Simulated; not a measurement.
## The 1T-ZrSe2 bilayer (AA) between two gates

Aim: screening and gap of the neutral 1T-ZrSe2 bilayer (AA) between oppositely charged gates.

Program: an electronic-structure code. Level of theory: plane-wave DFT, PBE-D3(BJ), built-in PAW. Results are calculated unless marked as measured.

### Step 1. The structure

The cell holds 6 atoms: 4 Se and 2 Zr. Its edges and angles: a = 3.800 Å, b = 3.800 Å, c = 51.027 Å, α = 90.0°, β = 90.0°, γ = 120.0°. Regions: layer 1: 1T-ZrSe2, 3 atoms (2 Se and 1 Zr); layer 2: 1T-ZrSe2, 3 atoms (2 Se and 1 Zr). Vacuum lies along c.

Structure file:

```cif
data_structure
_symmetry_space_group_name_H-M 'P 1'
_symmetry_Int_Tables_number 1
_cell_length_a 3.8000
_cell_length_b 3.8000
_cell_length_c 51.0267
_cell_angle_alpha 90.000
_cell_angle_beta 90.000
_cell_angle_gamma 120.000
_cell_volume 638.11
loop_
_atom_site_label
_atom_site_type_symbol
_atom_site_fract_x
_atom_site_fract_y
_atom_site_fract_z
_atom_site_occupancy
Se1 Se 0.66667 0.33333 0.40175 1
Zr2 Zr 0.00000 0.00000 0.43569 1
Se3 Se 0.33333 0.66667 0.46962 1
Se4 Se 0.66667 0.33333 0.53038 1
Zr5 Zr 0.00000 0.00000 0.56431 1
Se6 Se 0.33333 0.66667 0.59825 1
```

### Step 2. Relaxation

The starting cell is a guess, so the in-plane lattice and the atoms are relaxed first, with the slab cut off from its images along the normal.

Contents of input.yaml:

```yaml
crystal:
  lattice:
    - [3.8, 0.0, 0.0]
    - [-1.9, 3.2908965344, 0.0]
    - [0.0, 0.0, 51.026692331]
  atoms:
    - { symbol: Se, position: [0.6666666667, 0.3333333333, 0.4017505165] }
    - { symbol: Zr, position: [0.0, 0.0, 0.4356871289] }
    - { symbol: Se, position: [0.3333333333, 0.6666666667, 0.4696237414] }
    - { symbol: Se, position: [0.6666666667, 0.3333333333, 0.5303762586] }
    - { symbol: Zr, position: [0.0, 0.0, 0.5643128711] }
    - { symbol: Se, position: [0.3333333333, 0.6666666667, 0.5982494835] }
  periodic: [true, true, false]
kpoints:
  mp_grid: { grid: [12, 12, 1] }
hamiltonian:
  xc: pbe
  dispersion: d3bj
scf:
  occupations: { method: fermi_dirac, width: 0.05 }
  convergence: { dr2_threshold: 1.0e-09 }
relax:
  f_tol: 0.004
  max_steps: 90
  cell: {}
output:
  write_potential: true
  write_density: true
  volumetric_format: npy
```

On the command line:

```console
dft run input.yaml --threads 4 --pin off --max-ram 8192MiB --backend cpu --events-out ev --progress --plain --runs-dir out
```

Numbers of over 12 decimals in the logs are rounded to 6 here.

What it wrote:

```text
Warning: relax.cell: scf.convergence.dr2_threshold = 1e-9 eV is looser than the 1.4960041513e-10 eV advised for a relaxation that steers and ends on the stress (1e-10 eV for each atom of the cell: 6, times the square of relax.cell.stress_2d_tol = 0.05 N/m over 20.0 Å (the atoms' height at the walk's start and 5 Å past either face), 2.497e-2 GPa, over a crystal's default 0.05). What an SCF threshold leaves in a stress goes as its square root, and in the free energy as the threshold itself, and one threshold admits the most on a small cell: [figures from the program's tests cut] Set scf.convergence.dr2_threshold to 1.4960041513e-10 eV or tighter. [rest of the remark cut]
Engine: dft, x86_64-unknown-linux-gnu
Pseudopotentials: kind: paw
Pseudopotential: Se, paw, valence charge 16, recommended cutoff 420 eV (normal), Se.paw
Pseudopotential: Zr, paw, valence charge 12, recommended cutoff 420 eV (normal), Zr.paw
Functional definition: PBE
  parameter kappa = 0.804
  parameter beta = 0.066725
  exchange = pbe_x(kappa = kappa, mu = beta*pi^2/3)
  correlation = pbe_c(beta = beta)
Crystal: 6 atoms, lattice volume = 638.110 Å³
Basis set: ecut = 420 eV, 12483 PW (Γ), exchange–correlation on 54×54×720 points (8 copies of the dense FFT grid, shifted against one another)
Bands: 53, of which v1, the nominal top of the filled ones, is band 44 counted from 1 (43 counted from 0)
Symmetry: 12 space group operations
Space group: P-3m1 (ITA 164), of the structure as read, at distance tolerance 8.6e-5 Å
k-points: 19 of 144
Non-local potential: Se, projectors of the file, l = 0: 2, l = 1: 2, l = 2: 3, l = 3: 1
Non-local potential: Zr, projectors of the file, l = 0: 3, l = 1: 2, l = 2: 2, l = 3: 2
PAW form: soft (Blöchl's): semilocal exchange-correlation on the pseudo side does not see the compensation charge
PAW one-centre angular grid: Se, 590 points (default); XC on 64 Gauss nodes
PAW one-centre angular grid: Zr, 590 points (default); XC on 64 Gauss nodes
Initial density: superposition of atomic densities (neutral atoms: chi_scale 0, normalization atom), corrected by the library's trained network
Initial wavefunctions: pseudopotential atomic-orbital guess
Functional: x = pbe(κ = 0.804, μ = 0.219515), c = pbe(β = 0.066725)
SCF iter   1: F=—  HF=-30253.556606 eV  |F-HF|=—  |Δ(HF+E_count)|=         —  Δρ=6.35e-4  dr2=7.56e-3  ethr=1.77e-3  ⟨swp⟩=11.2  Hψ=4567  notcnv=0  defer=11
preconditioner: auto → LDOS  [metal: Δε(μ)=0.082 eV  Ē_g=7.190 eV  σ=0.050 eV  W_gap=0.36  n_scr=72 (ndim 8)  ℏωp=8.3 eV  f_vac=0.735  D(μ)=0.52/eV (n_scr^D=6)  β→1.0]
SCF iter   2: F=—  HF=-30253.563562 eV  |F-HF|=—  |Δ(HF+E_count)|=   6.96e-3  Δρ=9.54e-4  dr2=6.40e-2  ethr=8.59e-6  ⟨swp⟩=4.0  Hψ=2695  notcnv=0  defer=43
SCF iter   3: F=—  HF=-30253.556789 eV  |F-HF|=—  |Δ(HF+E_count)|=   6.77e-3  Δρ=2.56e-4  dr2=2.07e-3  ethr=8.59e-6  ⟨swp⟩=3.2  Hψ=1709  notcnv=0  defer=43
SCF iter   4: F=—  HF=-30253.556571 eV  |F-HF|=—  |Δ(HF+E_count)|=   2.18e-4  Δρ=6.50e-5  dr2=6.88e-5  ethr=2.35e-6  ⟨swp⟩=2.5  Hψ=1310  notcnv=0  defer=43
SCF iter   5: F=—  HF=-30253.556536 eV  |F-HF|=—  |Δ(HF+E_count)|=   3.51e-5  Δρ=3.79e-5  dr2=3.93e-5  ethr=7.82e-8  ⟨swp⟩=3.2  Hψ=1693  notcnv=0  defer=43
SCF iter   6: F=—  HF=-30253.556531 eV  |F-HF|=—  |Δ(HF+E_count)|=   5.01e-6  Δρ=1.13e-5  dr2=2.18e-6  ethr=4.47e-8  ⟨swp⟩=2.8  Hψ=1336  notcnv=0  defer=43
SCF iter   7: F=—  HF=-30253.556584 eV  |F-HF|=—  |Δ(HF+E_count)|=   5.37e-5  Δρ=3.64e-6  dr2=2.17e-7  ethr=2.48e-9  ⟨swp⟩=2.7  Hψ=1428  notcnv=0  defer=39
SCF iter   8: F=—  HF=-30253.556584 eV  |F-HF|=—  |Δ(HF+E_count)|=   5.69e-8  Δρ=6.95e-7  dr2=2.99e-9  ethr=2.47e-10  ⟨swp⟩=3.1  Hψ=1605  notcnv=0  defer=39
SCF iter   9: F=-30253.556584 eV  HF=-30253.556584 eV  |F-HF|=5.18e-9  |Δ(HF+E_count)|=   1.37e-8  Δρ=2.30e-7  dr2=2.30e-10  ethr=1.14e-12  ⟨swp⟩=11.5  Hψ=7125  notcnv=0
SCF 1 converged in 9 iterations: F = -30253.556584 eV  dr2 = 2.30e-10
  greatest PAW one-centre occupation: 1.000 electrons in one spin orbital (limit 2), on the Se atom at site 3 (counted from 0), in its partial waves of l = 2
relax step   1: F+E_penalty+E_count = -30253.55658443 eV  Δ(F+E_penalty+E_count) = +0.000e0 eV  max|allowed force component| = 1.419e0 eV/Å  Δτ_max = 0.0000 Å  P = -7.734 N/m  Ω = 638.110 Å³  fix = [c, alpha, beta]  reactions: c -0.000 N/m  (9 SCF iters, accepted)
Crystal: 6 atoms, lattice volume = 627.208 Å³
Basis set: ecut = 420 eV, 12291 PW (Γ), exchange–correlation on 54×54×720 points (8 copies of the dense FFT grid, shifted against one another)
Initial density: handed on by an earlier stage of this run
Initial wavefunctions: those handed on with the density
iter 1 solved again at ethr=6.19e-4 eV; its pass at ethr=3.10e-3 eV (dr2=5.45e-1 eV) is discarded
SCF iter   1: F=—  HF=-30254.078502 eV  |F-HF|=—  |Δ(HF+E_count)|=         —  Δρ=4.69e-3  dr2=5.43e-1  ethr=6.19e-4  ⟨swp⟩=2.2  Hψ=5758  notcnv=0
preconditioner: auto → LDOS  [insulator: Δε(μ)=0.333 eV  Ē_g=7.593 eV  σ=0.050 eV  W_gap=0.93  n_scr=72 (ndim 8)  ℏωp=8.4 eV  f_vac=0.742  D(μ)=0.08/eV (n_scr^D=2)  ε∞_Penn≈2.2  β→1.0]
SCF iter   2: F=—  HF=-30254.570071 eV  |F-HF|=—  |Δ(HF+E_count)|=   4.92e-1  Δρ=9.94e-3  dr2=3.07e0  ethr=6.17e-4  ⟨swp⟩=5.4  Hψ=2379  notcnv=0  defer=8  recentre
preconditioner: auto → Resta (q_TF=auto, 1.967 Å⁻¹)  ε∞=2.1  [insulator: Δε(μ)=0.862 eV  Ē_g=8.098 eV  σ=0.050 eV  W_gap=1.00  n_scr=72 (ndim 8)  ℏωp=8.4 eV  f_vac=0.742  D(μ)=0.00/eV (n_scr^D=0)  ε∞_Penn≈2.1  vacuum switching on, ρ_ref=4.8e-3 e/Å³  β→0.5]
SCF iter   3: F=—  HF=-30253.979327 eV  |F-HF|=—  |Δ(HF+E_count)|=   5.91e-1  Δρ=1.26e-3  dr2=8.00e-3  ethr=6.17e-4  ⟨swp⟩=3.9  Hψ=2028  notcnv=0  defer=52
SCF iter   4: F=—  HF=-30253.980377 eV  |F-HF|=—  |Δ(HF+E_count)|=   1.05e-3  Δρ=5.30e-4  dr2=4.44e-3  ethr=9.09e-6  ⟨swp⟩=3.4  Hψ=2138  notcnv=0  defer=55
SCF iter   5: F=—  HF=-30253.979729 eV  |F-HF|=—  |Δ(HF+E_count)|=   6.48e-4  Δρ=2.13e-4  dr2=9.51e-4  ethr=5.04e-6  ⟨swp⟩=2.8  Hψ=1317  notcnv=0  defer=55
SCF iter   6: F=—  HF=-30253.979651 eV  |F-HF|=—  |Δ(HF+E_count)|=   7.80e-5  Δρ=1.28e-4  dr2=3.81e-4  ethr=1.08e-6  ⟨swp⟩=3.0  Hψ=1449  notcnv=0  defer=55
SCF iter   7: F=—  HF=-30253.979621 eV  |F-HF|=—  |Δ(HF+E_count)|=   3.04e-5  Δρ=4.24e-5  dr2=3.80e-5  ethr=4.32e-7  ⟨swp⟩=2.4  Hψ=1289  notcnv=0  defer=55
SCF iter   8: F=—  HF=-30253.979576 eV  |F-HF|=—  |Δ(HF+E_count)|=   4.51e-5  Δρ=1.77e-5  dr2=6.92e-6  ethr=4.32e-8  ⟨swp⟩=2.7  Hψ=1649  notcnv=0  defer=55
SCF iter   9: F=—  HF=-30253.979634 eV  |F-HF|=—  |Δ(HF+E_count)|=   5.85e-5  Δρ=3.29e-6  dr2=1.17e-7  ethr=7.86e-9  ⟨swp⟩=3.0  Hψ=1536  notcnv=0  defer=55
[...]
SCF iter   7: F=—  HF=-30254.061593 eV  |F-HF|=—  |Δ(HF+E_count)|=   6.15e-6  Δρ=1.69e-5  dr2=2.27e-6  ethr=1.48e-8  ⟨swp⟩=3.5  Hψ=1838  notcnv=0  defer=48
SCF iter   8: F=—  HF=-30254.061643 eV  |F-HF|=—  |Δ(HF+E_count)|=   5.00e-5  Δρ=4.23e-6  dr2=1.06e-7  ethr=2.59e-9  ⟨swp⟩=2.9  Hψ=1642  notcnv=0  defer=48
SCF iter   9: F=—  HF=-30254.061643 eV  |F-HF|=—  |Δ(HF+E_count)|=   9.91e-8  Δρ=8.30e-7  dr2=7.04e-9  ethr=1.21e-10  ⟨swp⟩=3.6  Hψ=2224  notcnv=0  defer=48
SCF iter  10: F=—  HF=-30254.061643 eV  |F-HF|=—  |Δ(HF+E_count)|=   4.72e-9  Δρ=2.88e-7  dr2=1.01e-9  ethr=1.14e-12  ⟨swp⟩=11.3  Hψ=7223  notcnv=0
SCF iter  11: F=-30254.061643 eV  HF=-30254.061643 eV  |F-HF|=1.16e-9  |Δ(HF+E_count)|=   3.04e-9  Δρ=7.69e-8  dr2=4.78e-11  ethr=1.14e-12  ⟨swp⟩=8.7  Hψ=5467  notcnv=0
SCF 3 converged in 11 iterations: F = -30254.061643 eV  dr2 = 4.78e-11
relax step   3: F+E_penalty+E_count = -30254.06164306 eV  Δ(F+E_penalty+E_count) = -8.201e-2 eV  max|allowed force component| = 6.074e-2 eV/Å  Δτ_max = 0.1917 Å  P = -0.597 N/m  Ω = 622.194 Å³  energy of the carried Pulay correction = +3.255e-4 eV  fix = [c, alpha, beta]  reactions: c -0.000 N/m  (11 SCF iters, accepted)
[...]
relax step   4: F+E_penalty+E_count = -30254.06122811 eV  Δ(F+E_penalty+E_count) = +4.150e-4 eV  max|allowed force component| = 1.435e-1 eV/Å  Δτ_max = 0.1938 Å  P = +0.079 N/m  Ω = 618.420 Å³  energy of the carried Pulay correction = +4.039e-4 eV  fix = [c, alpha, beta]  (10 SCF iters, rejected (line search))
[...]
relax step   5: F+E_penalty+E_count = -30254.07307480 eV  Δ(F+E_penalty+E_count) = -1.143e-2 eV  max|allowed force component| = 2.419e-2 eV/Å  Δτ_max = 0.0799 Å  P = -0.012 N/m  Ω = 619.937 Å³  energy of the carried Pulay correction = +3.723e-4 eV  fix = [c, alpha, beta]  reactions: c -0.000 N/m  (10 SCF iters, accepted)
[...]
relax step   6: F+E_penalty+E_count = -30254.07417306 eV  Δ(F+E_penalty+E_count) = -1.098e-3 eV  max|allowed force component| = 2.508e-3 eV/Å  Δτ_max = 0.0254 Å  P = -0.010 N/m  Ω = 619.766 Å³  energy of the carried Pulay correction = +3.759e-4 eV  fix = [c, alpha, beta]  reactions: c -0.000 N/m  (9 SCF iters, accepted)
[...]
relax step   7: F+E_penalty+E_count = -30254.07420623 eV  Δ(F+E_penalty+E_count) = -3.317e-5 eV  max|allowed force component| = 4.697e-4 eV/Å  Δτ_max = 0.0058 Å  P = +0.000 N/m  Ω = 619.744 Å³  energy of the carried Pulay correction = +3.763e-4 eV  fix = [c, alpha, beta]  reactions: c +0.000 N/m  (8 SCF iters, accepted)
Initial wavefunctions: pseudopotential atomic-orbital guess (no wavefunctions were taken with the density)
iter 1 solved again at ethr=1.08e-6 eV; its pass at ethr=3.10e-3 eV (dr2=9.53e-4 eV) is discarded
SCF iter   1: F=—  HF=-30254.073731 eV  |F-HF|=—  |Δ(HF+E_count)|=         —  Δρ=1.23e-5  dr2=1.41e-7  ethr=1.08e-6  ⟨swp⟩=5.5  Hψ=8189  notcnv=0
eigensolver tolerance schedule: the retry pair's looser diagonalisation over-reported the residual by 6775.08 of it (diagonalisation noise at an unbounded share of the residual, at the tolerance the schedule requests for it); recorded, not acted on — ethr = c·dr2/N_el stays at c = 1.0e-1
preconditioner: auto → LDOS  [insulator: Δε(μ)=0.267 eV  Ē_g=7.695 eV  σ=0.050 eV  W_gap=0.86  n_scr=62 (ndim 8)  ℏωp=8.4 eV  f_vac=0.749  D(μ)=0.12/eV (n_scr^D=2)  ε∞_Penn≈2.2  β→1.0]
SCF iter   2: F=—  HF=-30254.073778 eV  |F-HF|=—  |Δ(HF+E_count)|=   4.75e-5  Δρ=3.32e-6  dr2=1.53e-7  ethr=1.60e-10  ⟨swp⟩=5.0  Hψ=3321  notcnv=0
SCF iter   3: F=—  HF=-30254.073778 eV  |F-HF|=—  |Δ(HF+E_count)|=   8.48e-8  Δρ=2.34e-6  dr2=1.18e-7  ethr=1.60e-10  ⟨swp⟩=2.8  Hψ=1964  notcnv=0
SCF iter   4: F=—  HF=-30254.073778 eV  |F-HF|=—  |Δ(HF+E_count)|=   1.59e-8  Δρ=7.69e-7  dr2=5.34e-9  ethr=1.35e-10  ⟨swp⟩=2.7  Hψ=1508  notcnv=0
SCF iter   5: F=-30254.073778 eV  HF=-30254.073778 eV  |F-HF|=1.86e-10  |Δ(HF+E_count)|=  5.28e-10  Δρ=2.31e-7  dr2=3.92e-10  ethr=1.14e-12  ⟨swp⟩=14.6  Hψ=8190  notcnv=0
SCF 8 converged in 5 iterations: F = -30254.073778 eV  dr2 = 3.92e-10
relax step   8: F+E_penalty+E_count = -30254.07377793 eV  Δ(F+E_penalty+E_count) = +4.283e-4 eV  max|allowed force component| = 4.267e-4 eV/Å  Δτ_max = 0.0000 Å  P = +0.002 N/m  Ω = 619.744 Å³  fix = [c, alpha, beta]  reactions: c +0.000 N/m  stress off target by 2.01e-3 N/m on what of the cell is left free  SCF on the basis re-selected at this cell (its energy is not comparable with the rows above)  (5 SCF iters)
basis re-selected at this cell: Δ(F+E_penalty+E_count) = +4.283e-4 eV, ΔP = +0.002 N/m vs the last step (what re-selecting the basis moved, of the pressure what is left beyond the Pulay correction that the steps carried, after the strain that the cell walked since its last selection, with what the two solves' SCF thresholds leave and, on support functions, any second-order correction that the steps lacked; it is no m [...]
SCF converged after 5 iterations
Free energy (F): -30254.073778 eV
Harris-Foulkes:  -30254.073778 eV  (|F-HF|=1.86e-10)
Internal energy: -30254.072437 eV  (E = F + TS)
E sigma→0 (E₀):  -30254.073107 eV
Entropy (-TS):   -0.001341 eV (-0.223 meV/atom)
Fermi energy:    -5.380976 eV
--- Per-component energies (eV) ---
  E_band       = -3047.857803
  E_kinetic    = 1141.395383
  E_local      = -524438.291735  (includes V_loc(G=0)·N_el)
  E_nonlocal   = -2228.064475
  E_hartree    = 261267.767676
  E_xc         = -742.720051
  E_vxc        = -777.745898  (∫ρ·V_xc dr)
  E_paw        = -13550.580830  (= ΣΔE_a)
  E_vpaw       = 719.321226  (= ΣTr[D̂ρ^β])
  E_aug_tail   = -0.002320  (compensation charges beyond the density's cutoff)
  E_ewald      = 248298.437843
  E_disp       = -2.013929  (pairwise vdW)
  E_smearing   = -0.001341  (= −TS)
  E_closure    = 0.000000  (closes the sum)
  Σ components = -30254.073778   (vs F -30254.073778, Δ=0.00e0)
--- Forces (eV/Å), atoms counted from 1 ---
  atom   1  Se     0.00000000     0.00000000     0.00008175
  atom   2  Zr    -0.00000000    -0.00000000    -0.00042675
  atom   3  Se    -0.00000000    -0.00000000    -0.00034611
  atom   4  Se     0.00000000     0.00000000     0.00034611
  atom   5  Zr     0.00000000     0.00000000     0.00042675
  atom   6  Se     0.00000000    -0.00000000    -0.00008175
  max |Σ_I F_I| component: 1.39e-17 eV/Å
--- 2D stress c σ (N/m, compression-positive) ---
        0.002010       0.000000       0.000000
       -0.000000       0.002010      -0.000000
        0.000000      -0.000000       0.000000
  P = ½ c Tr σ = 0.0020 N/m
--- Band table (eV; the first three rows and the last of 19) ---
  k-point 0: bands = [... 40 lower, -5.6181, -5.6181, -5.4892, -5.4892, -4.4296, -4.4296, -4.4102, -4.4102, ... 5 higher]
  k-point 1: bands = [... 40 lower, -6.0883, -5.9719, -5.8856, -5.7464, -4.3653, -4.3494, -4.1458, -4.1230, ... 5 higher]
  k-point 2: bands = [... 40 lower, -6.5831, -6.3064, -6.1540, -5.9888, -4.5079, -4.4867, -3.6767, -3.6538, ... 5 higher]
  k-point 18: bands = [... 40 lower, -7.8203, -7.6480, -7.6480, -7.4182, -3.6163, -3.5870, -3.2640, -3.2640, ... 5 higher]
  the weakly bound empty levels are not read free of the cell's end (no_gap_told)
--- Relaxed structure (7 steps of the walk, 6 accepted, 1 SCFs on fresh bases) ---
  F+E_penalty+E_count = -30254.07377793 eV   max|allowed force component| = 4.267e-4 eV/Å   (the final SCF, on the basis selected at the relaxed cell)
  cell:  # Å, volume = 619.7444 Å³
    - [3.744918, 0.0, 0]
    - [-1.872459, 3.243194, 0]
    - [0, 0, 51.026692331]
  atoms:
    - { symbol: Se, position: [0.666667, 0.333333, 0.409369] }
    - { symbol: Zr, position: [8.625725362069849e-18, 0, 0.440698] }
    - { symbol: Se, position: [0.333333, 0.666667, 0.471950] }
    - { symbol: Se, position: [0.666667, 0.333333, 0.528050] }
    - { symbol: Zr, position: [-8.625725362069849e-18, 0, 0.559302] }
    - { symbol: Se, position: [0.333333, 0.666667, 0.590631] }
```

Elapsed: 64 s, on 4 threads of Intel Xeon Platinum 8488C (Sapphire Rapids), shared host; peak memory 1.5 GiB.

Relaxation path:

| step | energy less that of the first step (eV) | largest force component (eV/Å) | volume (Å³) |
| --- | --- | --- | --- |
| 1 | 0.0000 | 1.4188 | 638.11 |
| 2 | -0.4230 | 0.5194 | 627.21 |
| 3 | -0.5051 | 0.0607 | 622.19 |
| 4 | -0.5046 | 0.1435 | 618.42 |
| 5 | -0.5165 | 0.0242 | 619.94 |
| 6 | -0.5176 | 0.0025 | 619.77 |
| 7 | -0.5176 | 0.0005 | 619.74 |
| 8* | -0.5172 | 0.0004 | 619.74 |

Relaxation steps marked * repeat the geometry before them on a plane-wave basis chosen anew for their cell, so energy and pressure can jump there. Relaxation step 4 was tried and not accepted.

Forces are held to the 12 operations that the run works with; a distortion that breaks them can't arise in this run.

| cell as run | before | after | change |
| --- | --- | --- | --- |
| a (Å) | 3.800 | 3.745 | -1.4 % |
| b (Å) | 3.800 | 3.745 | -1.4 % |

The atoms that moved most (Å, along periodic axes as changes of fractional coordinates times the final cell, across vacuum about the mean position):

| atom | dx | dy | dz | length |
| --- | --- | --- | --- | --- |
| Se6 | 0.000 | 0.000 | -0.389 | 0.389 |
| Se1 | 0.000 | 0.000 | 0.389 | 0.389 |
| Zr5 | 0.000 | 0.000 | -0.256 | 0.256 |
| Zr2 | 0.000 | 0.000 | 0.256 | 0.256 |
| Se3 | 0.000 | 0.000 | 0.119 | 0.119 |
| Se4 | 0.000 | 0.000 | -0.119 | 0.119 |

Final coordinates:

```xyz
6
Lattice="3.7449 0.0000 0.0000 -1.8725 3.2432 0.0000 0.0000 0.0000 51.0267" Properties=species:S:1:pos:R:3
Se    1.8725    1.0811   20.8887
Zr    0.0000    0.0000   22.4874
Se    0.0000    2.1621   24.0821
Se    1.8725    1.0811   26.9446
Zr    0.0000    0.0000   28.5393
Se    0.0000    2.1621   30.1379
```

This step gave:

```yaml
energy_at_zero_smearing: -30254.0731 eV
```

The lattice constant a goes from 3.800 to 3.745 Å.

[end of part 1 of 3]

[Logs are printed without paths, hosts, clocks, repeated set-up lines and the standing remarks that a program may print on its own settings, such as how far it seeks lower states.]

[Hosts, paths, dates, database ids (printed as entryN), source tags and the programs' standing remarks are cut or masked in the printed files.]

[Maps of the electrostatic potential energy from the program leave out the sawtooth potential of an applied field or a dipole correction, so their vacuum need not be flat; planar profiles and work functions include it.]
